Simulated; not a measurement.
Entries from a set of simulations; values are calculated unless marked as measured.

**KCr3, from a guessed structure to a relaxed one**

It takes space group I4/mmm (No. 139, tetragonal). Conventional cell: a = 4.689 Å, b = 4.689 Å, c = 9.325 Å, α = 90.00°, β = 90.00°, γ = 90.00°. Nearest to Cr lie 8 Cr at 3.31 Å and 4 K at 3.32 Å. Nearest to Cr lie 4 K at 3.31 Å and 8 Cr at 3.31 to 3.32 Å. Nearest to K lie 12 Cr at 3.31 to 3.32 Å. Farther neighbours are not listed.

* method: DFT, PBE, plane-wave PAW, files of the set soft_1, scalar-relativistic, ferromagnetic start, cell and ions relaxed at zero pressure; PAW set soft_1 (and 1 further level or step)
* program: unnamed code
* settings of one run: cutoff 420 eV, 8×8×8 k-mesh, Fermi-Dirac occupations, smearing width 0.05 eV, collinear spin, PAW set soft 1, starting moments 3 3 3 0 μB
* cost: 2 runs, 47 s in all on 4 threads of Intel Xeon Platinum 8488C (Sapphire Rapids), shared host (the runs of this entry)
* notes: In doubt: warnings of the run leave room for a lower electronic state, so energies may not be the lowest and differences between runs may mislead. The run is spin-polarised, with a total moment of 14.33 μB a cell (absolute 14.33). The program’s warnings: other magnetic order. Bands cross the Fermi level, so it is a metal or semimetal at this level. The program estimates, without running it, that another magnetic order lies lower than the one relaxed here.
* space group, relaxed: I4/mmm
* conventional cell: a = 4.689, b = 4.689, c = 9.325 Å; α = 90.0°, β = 90.0°, γ = 90.0°
* volume per atom: 25.62 Å³ (guess 23.15)
* total moment: 14.33 μB in the cell of 4 atoms

KCr3 relaxes to I4/mmm with a = 4.689, b = 4.689 and c = 9.325 Å. The guessed volume was 10 % too small.

## A hypothetical structure for KCr3

It takes space group P6_3/mmc (No. 194, hexagonal). Conventional cell: a = 7.302 Å, b = 7.302 Å, c = 5.002 Å, α = 90.00°, β = 90.00°, γ = 120.00°. Nearest to Cr lie 6 Cr at 2.90 to 3.01 Å and 4 K at 3.57 to 3.68 Å. Nearest to K lie 12 Cr at 3.57 to 3.68 Å. Farther neighbours are not listed.

- method: DFT, PBE, plane-wave PAW, files of the set soft_1, scalar-relativistic, ferromagnetic start, cell and ions relaxed at zero pressure; PAW set soft_1 (and 1 further level or step)
- program: unnamed code
- settings of one run: cutoff 420 eV, 5×5×5 k-mesh, Fermi-Dirac occupations, smearing width 0.05 eV, collinear spin, PAW set soft 1, starting moments 3 3 3 3 3 3 0 0 μB
- cost: 2 runs, 1.7 min in all on 4 threads of Intel Xeon Platinum 8488C (Sapphire Rapids), shared host (the runs of this entry)
- notes: In doubt: warnings of the run leave room for a lower electronic state, so energies may not be the lowest and differences between runs may mislead. The run is spin-polarised, with a total moment of 27.91 μB a cell (absolute 27.93). The program’s warnings: other magnetic order. Bands cross the Fermi level, so it is a metal or semimetal at this level. The program estimates, without running it, that another magnetic order lies lower than the one relaxed here.
- space group, relaxed: P6_3/mmc
- conventional cell: a = 7.302, b = 7.302, c = 5.002 Å; α = 90.0°, β = 90.0°, γ = 120.0°
- volume per atom: 28.87 Å³ (guess 24.47)
- total moment: 27.91 μB in the cell of 8 atoms

KCr3 relaxes to P6_3/mmc with a = 7.302, b = 7.302 and c = 5.002 Å. The guessed volume was 15 % too small.

## A hypothetical structure for KCr3

Symmetry: Pm-3m, No. 221, cubic system. Conventional cell: a = 4.668 Å, b = 4.668 Å, c = 4.668 Å, α = 90.00°, β = 90.00°, γ = 90.00°. Cr has 8 Cr at 3.30 Å and 4 K at 3.30 Å nearest. K has 12 Cr at 3.30 Å nearest. Farther neighbours are not listed.

```xyz
4
Lattice="4.6677 0.0000 0.0000 0.0000 4.6677 0.0000 0.0000 0.0000 4.6677" Properties=species:S:1:pos:R:3 pbc="T T T"
Cr    2.3338    2.3338    0.0000
Cr    0.0000    2.3338    2.3338
Cr    2.3338    0.0000    2.3338
K     0.0000    0.0000    0.0000
```

- method: DFT, PBE, plane-wave PAW, files of the set soft_1, scalar-relativistic, ferromagnetic start, cell and ions relaxed at zero pressure; PAW set soft_1 (and 1 further level or step)
- program: unnamed code
- settings of one run: cutoff 420 eV, 6×6×6 k-mesh, Fermi-Dirac occupations, smearing width 0.05 eV, collinear spin, PAW set soft 1, starting moments 3 3 3 0 μB
- cost: 2 runs, 19 s in all on 4 threads of Intel Xeon Platinum 8488C (Sapphire Rapids), shared host (the runs of this entry)
- notes: In doubt: warnings of the run leave room for a lower electronic state, so energies may not be the lowest and differences between runs may mislead. The run is spin-polarised, with a total moment of 14.36 μB a cell (absolute 14.36). The program’s warnings: other magnetic order. Bands cross the Fermi level, so it is a metal or semimetal at this level. The program estimates, without running it, that another magnetic order lies lower than the one relaxed here.
- space group, relaxed: Pm-3m
- conventional cell: a = 4.668, b = 4.668, c = 4.668 Å; α = 90.0°, β = 90.0°, γ = 90.0°
- volume per atom: 25.42 Å³ (guess 23.75)
- total moment: 14.36 μB in the cell of 4 atoms

KCr3 relaxes to Pm-3m with a = 4.668, b = 4.668 and c = 4.668 Å. The guessed volume was 7 % too small.

[Logs are printed without paths, hosts, clocks, repeated set-up lines and the standing remarks that a program may print on its own settings, such as how far it seeks lower states.]

[Hosts, paths, dates, database ids (printed as entryN), source tags and the programs' standing remarks are cut or masked in the printed files.]
